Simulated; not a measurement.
Computed results, one entry a study.

```json
{"subject": "(AlAs)3(GaAs)1 [001] superlattice, started as zinc blende: relaxing the cell for a phonon run", "lattice_ang": [[2.8365, 2.8365, 0.0], [-2.8365, 2.8365, 0.0], [0.0, 0.0, 11.3351]], "atoms": [["Al", 0.0, 1.0, 0.9996], ["Al", 0.5, 0.5, 0.25], ["Al", 0.0, 1.0, 0.5004], ["As", 0.5, 1.0, 0.1248], ["As", 1.0, 0.5, 0.3752], ["As", 0.5, 1.0, 0.6251], ["As", 1.0, 0.5, 0.8749], ["Ga", 0.5, 0.5, 0.75]], "method": "DFT PBEsol, scalar-relativistic, plane waves, PAW", "program": "unnamed code", "settings_of_one_run": "cutoff 420 eV, 8×8×2 k-mesh, fixed occupations", "cost": "3 runs, 88 s in all on 4 threads of Arm Neoverse N1, shared host (the runs of this entry)", "notes": "The structure was built from a prototype and need not be the compound’s stable phase. The starting cell was built on a prototype and not taken from a measurement, so the phase need not exist.", "results": {"space_group_after_relaxation_within_0p01_a": "P-4m2", "lattice_constant_a": "4.011 Å", "lattice_constant_b": "4.011 Å", "lattice_constant_c": "11.335 Å", "volume_per_atom": "22.8 Å³", "gap_on_the_k_mesh": "1.34 eV"}}
```

[Logs are printed without paths, hosts, clocks, repeated set-up lines and the standing remarks that a program may print on its own settings, such as how far it seeks lower states.]

[Hosts, paths, dates, database ids (printed as entryN), source tags and the programs' standing remarks are cut or masked in the printed files.]
